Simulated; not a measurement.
# A ladder of settings on liquid Na2CO3 at 1140 K (192 atoms), part 2 of 4

One fixed geometry of liquid Na2CO3 at 1140 K (192 atoms) is solved on a ladder of settings. A setting counts as converged where the r.m.s. difference of forces stays under 1 % of the r.m.s. force.

Kohn-Sham DFT, PBE, PAW (set soft_2), plane waves.

The cell: 32 C, 96 O and 64 Na. The network of bonds at the start is that of the classical potential that made the cell. Only the Γ point is sampled in the main run, in a cell whose shortest periodic width is 14 Å.

So far. Step 3 (Own harder PAW set (930 eV)): Forces differ from the reference by 9.3 meV/Å r.m.s., 0.44 % of their size; the pressure by +0.036 GPa. It took 3 min and 14 cycles; the reference's time can't be set against it, since the two runs asked for unlike analyses. Step 4 (Dispersion D3(BJ)): Forces differ from the reference by 4.2 meV/Å r.m.s., 0.20 % of their size; the pressure by -1.3 GPa.

## 5. Spin polarised

Spin is switched on, but no starting moments are typed.

This step: Kohn-Sham DFT, PBE, PAW (set soft_2), plane waves.

input.yaml

```yaml
crystal:
  lattice:
    - [14.19262, 0.0, 0.0]
    - [0.0, 14.19262, 0.0]
    - [0.0, 0.0, 14.19262]
  atoms:
    [... the 192 atom lines of step 2 ...]
kpoints:
  mp_grid: { grid: [1, 1, 1] }
hamiltonian:
  xc: pbe
scf:
  occupations: { method: fixed }
  lower_state_search: "off"
output:
  forces: true
  stress: true
  populations: true
  dos:
    method: { smearing: { sigma: 0.15 } }
    de: 0.1
    projected: { site_lists: { C: [C], Na: [Na], O: [O] } }
  eigenvalues: true
magnetization:
  spin_polarized: true
```

On the command line:

```console
$ dft run input.yaml --threads 16 --pin off --max-ram 31232MiB --backend cpu --events-out ev --progress --plain --runs-dir out
```

Numbers of over 12 decimals in the logs are rounded to 6 here.

The log of the run:

```text
[...]
Crystal: 192 atoms, lattice volume = 2858.826 Å³
Basis set: ecut = 420 eV, 55803 PW (Γ), exchange–correlation on 192×192×192 points (8 copies of the dense FFT grid, shifted against one another)
Bands: 832, of which v1, the nominal top of the filled ones, is band 640 counted from 1 (639 counted from 0)
Symmetry: 1 space group operations
[...]
k-points: 1
[...]
SCF iter   1: F=—  HF=-157771.490031 eV  |F-HF|=—  |Δ(HF+E_count)|=         —  Δρ=4.47e-2 (↑4.47e-2 ↓4.47e-2)  dr2=2.03e2  dr2_m=0.00e0  M=0.000 μB ∫|m|=0.000 μB  β_m=0.30  ethr=3.10e-3  ⟨swp⟩=4.0  Hψ=2521  notcnv=0  defer=190
[...]
spin=Collinear: Resta preconditioning applied to the charge; magnetization (m = ρ↑ − ρ↓) channel mixes plain (no charge-response kernel on spin).
SCF iter   2: F=—  HF=-157721.642445 eV  |F-HF|=—  |Δ(HF+E_count)|=    4.98e1  Δρ=2.88e-2 (↑2.88e-2 ↓2.88e-2)  dr2=8.96e1  dr2_m=0.00e0  M=0.000 μB ∫|m|=0.000 μB  β_m=0.55  ethr=3.10e-3  ⟨swp⟩=2.0  Hψ=1540  notcnv=0  defer=185
SCF iter   3: F=—  HF=-157689.047584 eV  |F-HF|=—  |Δ(HF+E_count)|=    3.26e1  Δρ=6.59e-3 (↑6.59e-3 ↓6.59e-3)  dr2=6.75e0  dr2_m=0.00e0  M=0.000 μB ∫|m|=0.000 μB  β_m=0.68  ethr=3.10e-3  ⟨swp⟩=3.0  Hψ=1301  notcnv=0  defer=189
[...]
SCF iter  13: F=—  HF=-157687.826935 eV  |F-HF|=—  |Δ(HF+E_count)|=   1.11e-6  Δρ=1.68e-6 (↑1.68e-6 ↓1.68e-6)  dr2=3.75e-7  dr2_m=0.00e0  M=0.000 μB ∫|m|=0.000 μB  β_m=0.73  ethr=1.95e-10  ⟨swp⟩=3.0  Hψ=1216  notcnv=0  defer=190
SCF iter  14: F=-157687.826935 eV  HF=-157687.826935 eV  |F-HF|=3.32e-9  |Δ(HF+E_count)|=   1.18e-7  Δρ=8.70e-7 (↑8.70e-7 ↓8.70e-7)  dr2=8.65e-8  dr2_m=0.00e0  M=0.000 μB ∫|m|=0.000 μB  ethr=7.81e-12  ⟨swp⟩=15.0  Hψ=4386  notcnv=0
SCF 1 converged in 14 iterations: F = -157687.826935 eV  dr2 = 8.65e-8
[...]
SCF converged after 14 iterations
Magnetization: 0.0000 μB (640.0000 up, 640.0000 down)
Absolute magnetization: 0.0000 μB (∫|ρ↑−ρ↓|)
[...]
Per-site moments (μB) at R_I (Å): [(0.0, 0.511754), (0.0, 0.555092), (0.0, 0.522891), (0.0, 0.511754), (0.0, 0.524588), (0.0, 0.524588), (0.0, 0.525838), (0.0, 0.549321), [...]
Free energy (F): -157687.826935 eV
[...]
Internal energy: -157687.826935 eV  (E = F + TS)
E sigma→0 (E₀):  -157687.826935 eV
Fermi energy:    3.101076 eV
[...]
Σ components = -157687.826935   (vs F -157687.826935, Δ=0.00e0)
--- Forces (eV/Å), atoms counted from 1 ---
  atom   1  C     -3.34339967     0.11621835     1.55009958
  atom   2  O      0.10610324     0.39628935    -0.79463376
  atom   3  O      0.67364167     1.22879068    -0.40675201
  atom   4  O      1.40535459    -1.95739710    -1.36093984
[...]
atom 192  Na     0.15523701    -0.43041600     0.39209957
  max |Σ_I F_I| component: 2.06e-4 eV/Å
--- Stress (GPa, compression-positive) ---
        3.335472      -0.068665      -0.060912
       -0.068665       2.669401       0.443532
       -0.060912       0.443531       3.378908
  P = ⅓ Tr σ = 3.1279 GPa (31.279 kbar)
--- Band table (eV) ---
[...]
--- Löwdin populations: 192 sites ---
  site symbol       q [e]    m [muB]
     0      C      3.3769     0.0000
     1      O      6.7211     0.0000
     2      O      6.6437     0.0000
[...]
191     Na      8.2092     0.0000
  spilling = 0.006686 (of n_electrons = 1280.000000)
```

The job ended after 58 s (16 threads of Arm Neoverse V1, shared host; peak memory 6 GiB).

The program notes that spin was on with no starting moments.

Keys that differ from the reference: magnetization.spin_polarized = true and scf.lower_state_search = "off".

Forces differ from the reference by 0.012 meV/Å r.m.s., 6.0e-4 % of their size. The run ended on the unpolarised solution; from a start without moments that doesn't show that none is preferred.

Numbers from this run:

```
free energy                                      : -157687.8269 eV
free energy per atom                             : -821.2908 eV/atom
SCF cycles                                       : 14
pressure                                         : 3.128 GPa
r.m.s. force component                           : 2.089 eV/Å
longest force                                    : 15.28 eV/Å
Fermi energy                                     : 3.101 eV
gap (highest filled to lowest empty level) : 1.595 eV
spilling of the projection                       : 0.006686
```

Length of the force by element and coordination:

```csv
element,coordination,atoms,mean length of the force (eV/Å),spread,least,most
C,all,32,4.47,2.75,1.38,11.9
Na,all,64,0.661,0.278,0.156,1.46
Na,4,8,0.760,0.354,0.211,1.27
Na,5,25,0.626,0.236,0.166,1.16
Na,6,21,0.684,0.326,0.156,1.46
Na,7,9,0.620,0.139,0.403,0.880
Na,8,1,0.635,0,0.635,0.635
O,all,96,2.96,2.81,0.306,15.3
O,3,6,1.85,1.64,0.326,5.31
O,4,34,2.57,1.63,0.563,7.20
O,5,40,3.53,3.55,0.306,15.3
O,6,16,2.78,2.75,0.683,12.0
```

Löwdin charges by element and coordination (they lack the spilled electrons, 0.045 e an atom on average):

```csv
element,coordination,atoms,mean charge (e),spread,least,most
C,all,32,0.639,0.023,0.589,0.697
Na,all,64,0.790,0.0174,0.764,0.840
Na,4,8,0.792,0.0103,0.775,0.804
Na,5,25,0.796,0.0194,0.766,0.840
Na,6,21,0.787,0.0143,0.766,0.822
Na,7,9,0.779,0.017,0.764,0.817
Na,8,1,0.795,0,0.795,0.795
O,all,96,-0.651,0.0475,-0.748,-0.516
O,3,6,-0.615,0.0306,-0.657,-0.575
O,4,34,-0.649,0.0426,-0.73,-0.559
O,5,40,-0.648,0.0505,-0.748,-0.516
O,6,16,-0.674,0.0437,-0.748,-0.581
```

States in the cell by windows of 1 eV, zero at the Fermi level; the larger projections on atomic orbitals stand beside the total:

```csv
from (eV),to (eV),total up,total down,O p,Na s,C p,O s
-18,-17,0.8,0.8,0.0,0.0,0.4,1.1
-17,-10,0.0,0.0,0.0,0.0,0.0,0.0
-10,-9,1.1,1.1,1.2,0.1,0.0,0.6
-9,-8,25.1,25.1,28.2,2.0,1.1,13.7
-8,-7,33.1,33.1,40.5,1.3,13.4,8.8
-7,-6,62.9,62.9,80.6,1.5,27.1,14.5
-6,-5,5.8,5.8,7.3,0.1,2.6,1.3
-5,-4,0.2,0.2,0.4,0.0,0.0,0.0
-4,-3,36.0,36.0,67.6,2.8,0.3,0.3
-3,-2,76.2,76.2,146.8,2.5,0.4,0.4
-2,-1,28.1,28.1,54.9,0.4,0.1,0.1
-1,0,18.9,18.9,37.2,0.2,0.0,0.0
0,1,0.6,0.6,1.1,0.0,0.0,0.0
1,2,1.1,1.1,0.1,1.6,0.0,0.3
2,3,7.8,7.8,1.5,10.7,0.9,1.3
3,4,13.8,13.8,4.2,14.8,3.9,1.5
4,5,28.5,28.5,14.6,16.8,15.8,1.4
```

With fixed occupations the program's Fermi level is the highest filled level; weight inside the gap is the broadening of levels at its edges.

Between -26 and -18 eV lie 574 more states.

The stored curve holds about 1152 of the 1280 electrons; the rest, give or take the few that broadening carries across the Fermi level, lie in deeper levels below its range.

The levels nearest the highest filled one (over half full), pooled over k-points and spins:

```csv
level less the highest filled one (eV),occupation
-0.321,1
-0.321,1
-0.318,1
-0.318,1
0,1
0,1
1.60,0
1.60,0
2.12,0
2.12,0
2.37,0
2.37,0
```

## 6. Support functions low

With localised support functions most steps grow linearly with size, though the diagonalisation grows faster unless the density matrix is cut; this run measures error and cost at this size.

This step: Kohn-Sham DFT, PBE, PAW (set soft_2), localised support functions (low).

input.yaml, the sections that differ from step 5:

```yaml
scf:
  occupations: { method: fixed }
  eigensolver: { kind: { support_functions: { accuracy: low } } }
  mixing: { beta: 0.4 }
  max_iter: 150
output:
  forces: true
  stress: true
  populations: true
  dos:
    method: { smearing: { sigma: 0.08 } }
    de: 0.1
    projected: { site_lists: { C: [C], Na: [Na], O: [O] } }
  eigenvalues: true
# crystal, kpoints, hamiltonian: as in step 5
# magnetization: removed
```

The log of the run:

```text
Warning: scf.eigensolver.kind.support_functions: disabling space-group detection — the functions' gradient is summed over unrotated k-points, so no spatial operation reduces the k-mesh or symmetrises the density; time reversal is kept, so that k and −k are solved as one point where they differ and the mesh holds both, and exact exchange and, on two spinor components, a DFT+U term hold to it where the run has them: [...]
settings of this run that can trade accuracy for cost: scf.eigensolver.kind.support_functions; scf.eigensolver.kind.support_functions.accuracy: low [...]
[...]
Crystal: 192 atoms, lattice volume = 2858.826 Å³
Basis set: ecut = 420 eV, 55803 PW (Γ), exchange–correlation on 240×240×240 points (8 copies of the dense FFT grid, shifted against one another)
Bands: 768, of which v1, the nominal top of the filled ones, is band 640 counted from 1 (639 counted from 0)
Symmetry: 1 space group operations
k-points: 1
[...]
SCF iter   1: F=—  HF=-157715.641951 eV  |F-HF|=—  |Δ(HF+E_count)|=         —  Δρ=9.25e-2  dr2=2.20e2  ethr=1.00e-1
[...]
SCF iter  15: F=—  HF=-157688.779627 eV  |F-HF|=—  |Δ(HF+E_count)|=   1.78e-3  Δρ=2.74e-5  dr2=5.24e-5  ethr=1.08e-8  κ⁻¹=4.4e-5(r=7)
SCF iter  16: F=-157688.781121 eV  HF=-157688.781120 eV  |F-HF|=1.29e-6  |Δ(HF+E_count)|=   1.49e-3  Δρ=2.28e-5  dr2=2.08e-5  ethr=4.10e-9
SCF 1 converged in 16 iterations: F = -157688.808658 eV  dr2 = 2.08e-5
[...]
output.dos: on the support functions the solved levels are converged up to 5.969 eV from the Fermi level, so that the curves end at 5.477 eV, below the run's highest bands: a larger scf.n_extra_bands or scf.max_iter (beside forces or a stress its default or more) can extend them
SCF converged after 16 iterations
Stability not checked: this state was not tested for a lower state beside it, because the mixer in use, unlike msr1, does not test its closes by its own steps (another_mixer; see scf.mixing.algorithm and scf.lower_state_search)
Free energy (F): -157688.808658 eV
[...]
Internal energy: -157688.808658 eV  (E = F + TS)
E sigma→0 (E₀):  -157688.808658 eV
Fermi energy:    3.102607 eV
[...]
Σ components = -157688.808658   (vs F -157688.808658, Δ=0.00e0)
--- Forces (eV/Å), atoms counted from 1 ---
  atom   1  C     -3.33793030     0.11231300     1.54738047
  atom   2  O      0.11105609     0.39411195    -0.79690281
  atom   3  O      0.66696257     1.22010094    -0.40577335
  atom   4  O      1.40219421    -1.94347446    -1.35736756
[...]
atom 192  Na     0.15514157    -0.43010319     0.39230923
  max |Σ_I F_I| component: 1.32e-3 eV/Å
--- Stress (GPa, compression-positive) ---
        3.311539      -0.069086      -0.059485
       -0.069087       2.651024       0.444132
       -0.059485       0.444131       3.361033
  P = ⅓ Tr σ = 3.1079 GPa (31.079 kbar)
--- Band table (eV) ---
[...]
--- Löwdin populations: 192 sites ---
  site symbol       q [e]
     0      C      3.3772
     1      O      6.7207
     2      O      6.6434
[...]
191     Na      8.2093
  spilling = 0.006702 (of n_electrons = 1280.000000)
[...]
```

Run time: 2.6 min. Hardware: 16 threads; peak memory 8.5 GiB; 39 min of CPU time.

The program notes that the band table was not solved further than the SCF left it and it switched symmetry off.

Keys that differ from the reference: support_functions.accuracy = "low", scf.max_iter = 150 and scf.mixing.beta = 0.4.

Forces differ from the reference by 5.6 meV/Å r.m.s., 0.27 % of their size, well within a tolerance of 1 %; the energy by -5.1 meV/atom and the pressure by -0.020 GPa. It took 2.6 min and 16 cycles; the reference's time can't be set against it, since the two runs asked for unlike analyses. The two runs also began from different starting densities, which bears on cycles and time.

## 7. K-mesh 2×2×2

Large cells are often run on few k-points; this run checks whether the reference had enough.

This step: Kohn-Sham DFT, PBE, PAW (set soft_2), plane waves.

input.yaml, the sections that differ from step 6:

```yaml
kpoints:
  mp_grid: { grid: [2, 2, 2] }
scf:
  occupations: { method: fixed }
output:
  forces: true
  stress: true
  populations: true
  dos:
    method: { smearing: { sigma: 0.15 } }
    de: 0.1
    projected: { site_lists: { C: [C], Na: [Na], O: [O] } }
  eigenvalues: true
# crystal, hamiltonian: as in step 6
```

The log of the run:

```text
[...]
Crystal: 192 atoms, lattice volume = 2858.826 Å³
Basis set: ecut = 420 eV, 55803 PW (Γ), exchange–correlation on 192×192×192 points (8 copies of the dense FFT grid, shifted against one another)
Bands: 832, of which v1, the nominal top of the filled ones, is band 640 counted from 1 (639 counted from 0)
Symmetry: 1 space group operations
[...]
k-points: 8
[...]
SCF iter   1: F=—  HF=-157687.870555 eV  |F-HF|=—  |Δ(HF+E_count)|=         —  Δρ=2.60e-3  dr2=3.80e-1  ethr=1.77e-3  ⟨swp⟩=5.0  Hψ=22190  notcnv=0  defer=1518
[...]
SCF iter  10: F=—  HF=-157687.838594 eV  |F-HF|=—  |Δ(HF+E_count)|=   6.25e-7  Δρ=2.38e-6  dr2=1.51e-7  ethr=7.81e-12  ⟨swp⟩=13.8  Hψ=37692  notcnv=0
SCF iter  11: F=-157687.838594 eV  HF=-157687.838594 eV  |F-HF|=1.14e-8  |Δ(HF+E_count)|=   3.62e-8  Δρ=7.20e-7  dr2=1.46e-8  ethr=7.81e-12  ⟨swp⟩=5.0  Hψ=22558  notcnv=0
SCF 1 converged in 11 iterations: F = -157687.838594 eV  dr2 = 1.46e-8
[...]
SCF converged after 11 iterations
Free energy (F): -157687.838594 eV
[...]
Internal energy: -157687.838594 eV  (E = F + TS)
E sigma→0 (E₀):  -157687.838594 eV
Fermi energy:    3.100521 eV
[...]
Σ components = -157687.838594   (vs F -157687.838594, Δ=0.00e0)
--- Forces (eV/Å), atoms counted from 1 ---
  atom   1  C     -3.34315516     0.11509051     1.54997458
  atom   2  O      0.10563900     0.39711152    -0.79456384
  atom   3  O      0.67409052     1.22948362    -0.40619726
  atom   4  O      1.40553727    -1.95742331    -1.36112137
[...]
atom 192  Na     0.15515818    -0.43038296     0.39200467
  max |Σ_I F_I| component: 1.22e-4 eV/Å
--- Stress (GPa, compression-positive) ---
        3.334295      -0.068835      -0.060986
       -0.068835       2.669085       0.443322
       -0.060986       0.443321       3.379349
  P = ⅓ Tr σ = 3.1276 GPa (31.276 kbar)
--- Band table (eV; the first three rows and the last of 8) ---
[...]
--- Löwdin populations: 192 sites ---
  site symbol       q [e]
     0      C      3.3769
     1      O      6.7210
     2      O      6.6437
[...]
191     Na      8.2093
  spilling = 0.006689 (of n_electrons = 1280.000000)
```

It took 8.6 min on 16 threads; peak memory 23 GiB; 2.1 h of CPU time.

The program notes that it cut back its work space to fit the memory limit.

Forces differ from the reference by 0.35 meV/Å r.m.s., 0.017 % of their size, well within a tolerance of 1 %; the energy by -0.061 meV/atom. It took 8.6 min and 11 cycles; the reference's time can't be set against it, since the two runs asked for unlike analyses.

## 8. Support functions high

With localised support functions most steps grow linearly with size, though the diagonalisation grows faster unless the density matrix is cut; this run measures error and cost at this size. Besides, the program derives a nominal cutoff of 631 eV for this run, against the reference's 420.

This step: Kohn-Sham DFT, PBE, PAW (set soft_2), localised support functions (high).

input.yaml, the sections that differ from step 7:

```yaml
kpoints:
  mp_grid: { grid: [1, 1, 1] }
scf:
  occupations: { method: fixed }
  eigensolver: { kind: { support_functions: { accuracy: high } } }
  mixing: { beta: 0.4 }
  max_iter: 150
output:
  forces: true
  stress: true
  populations: true
  dos:
    method: { smearing: { sigma: 0.1 } }
    de: 0.1
    projected: { site_lists: { C: [C], Na: [Na], O: [O] } }
  eigenvalues: true
# crystal, hamiltonian: as in step 7
```

The log of the run:

```text
[...]
Warning: basis.ecutwfc = 631 eV, auto-derived: no grid that the accuracy of the support functions lays serves the files at the lower one that their records recommend; a deck with other species or settings can derive another value
[...]
Crystal: 192 atoms, lattice volume = 2858.826 Å³
Basis set: ecut = 631 eV, 102831 PW (Γ), exchange–correlation on 288×288×288 points (8 copies of the dense FFT grid, shifted against one another)
Bands: 768, of which v1, the nominal top of the filled ones, is band 640 counted from 1 (639 counted from 0)
Symmetry: 1 space group operations
k-points: 1
[...]
SCF iter   1: F=—  HF=-157718.469661 eV  |F-HF|=—  |Δ(HF+E_count)|=         —  Δρ=9.22e-2  dr2=2.19e2  ethr=1.00e-1
[...]
SCF iter  23: F=—  HF=-157688.815964 eV  |F-HF|=—  |Δ(HF+E_count)|=   4.94e-4  Δρ=1.65e-6  dr2=8.92e-8  ethr=7.62e-12  κ⁻¹=3.9e-5(r=7)
SCF iter  24: F=-157688.816248 eV  HF=-157688.816248 eV  |F-HF|=1.69e-8  |Δ(HF+E_count)|=   2.83e-4  Δρ=1.06e-6  dr2=5.35e-8  ethr=6.97e-12
SCF 1 converged in 24 iterations: F = -157688.819954 eV  dr2 = 5.35e-8
[...]
SCF converged after 24 iterations
[...]
Free energy (F): -157688.819954 eV
[...]
Internal energy: -157688.819954 eV  (E = F + TS)
E sigma→0 (E₀):  -157688.819954 eV
Fermi energy:    3.100728 eV
[...]
Σ components = -157688.819954   (vs F -157688.819954, Δ=0.00e0)
--- Forces (eV/Å), atoms counted from 1 ---
  atom   1  C     -3.33930582     0.11220129     1.54783636
  atom   2  O      0.11114011     0.39416665    -0.79697226
  atom   3  O      0.66801110     1.22106799    -0.40561930
  atom   4  O      1.40284401    -1.94411836    -1.35770279
[...]
atom 192  Na     0.15515722    -0.43021871     0.39239486
  max |Σ_I F_I| component: 5.34e-4 eV/Å
--- Stress (GPa, compression-positive) ---
        3.312380      -0.069165      -0.059755
       -0.069165       2.651582       0.443982
       -0.059755       0.443982       3.361422
  P = ⅓ Tr σ = 3.1085 GPa (31.085 kbar)
--- Band table (eV) ---
[...]
--- Löwdin populations: 192 sites ---
  site symbol       q [e]
     0      C      3.3771
     1      O      6.7207
     2      O      6.6434
[...]
191     Na      8.2093
  spilling = 0.006703 (of n_electrons = 1280.000000)
[...]
```

It took 13 min on 16 threads; peak memory 25 GiB; 3.2 h of CPU time.

Keys that differ from the reference: support_functions.accuracy = "high", scf.max_iter = 150 and scf.mixing.beta = 0.4.

Forces differ from the reference by 5.3 meV/Å r.m.s., 0.26 % of their size, well within a tolerance of 1 %; the energy by -5.2 meV/atom. It took 13 min and 24 cycles; the reference's time can't be set against it, since the two runs asked for unlike analyses. The two runs also began from different starting densities, which bears on cycles and time.

(Continued in part 3 of 4.)

[Logs are printed without paths, hosts, clocks, repeated set-up lines and the standing remarks that a program may print on its own settings, such as how far it seeks lower states.]

[Hosts, paths, dates, database ids (printed as entryN), source tags and the programs' standing remarks are cut or masked in the printed files.]
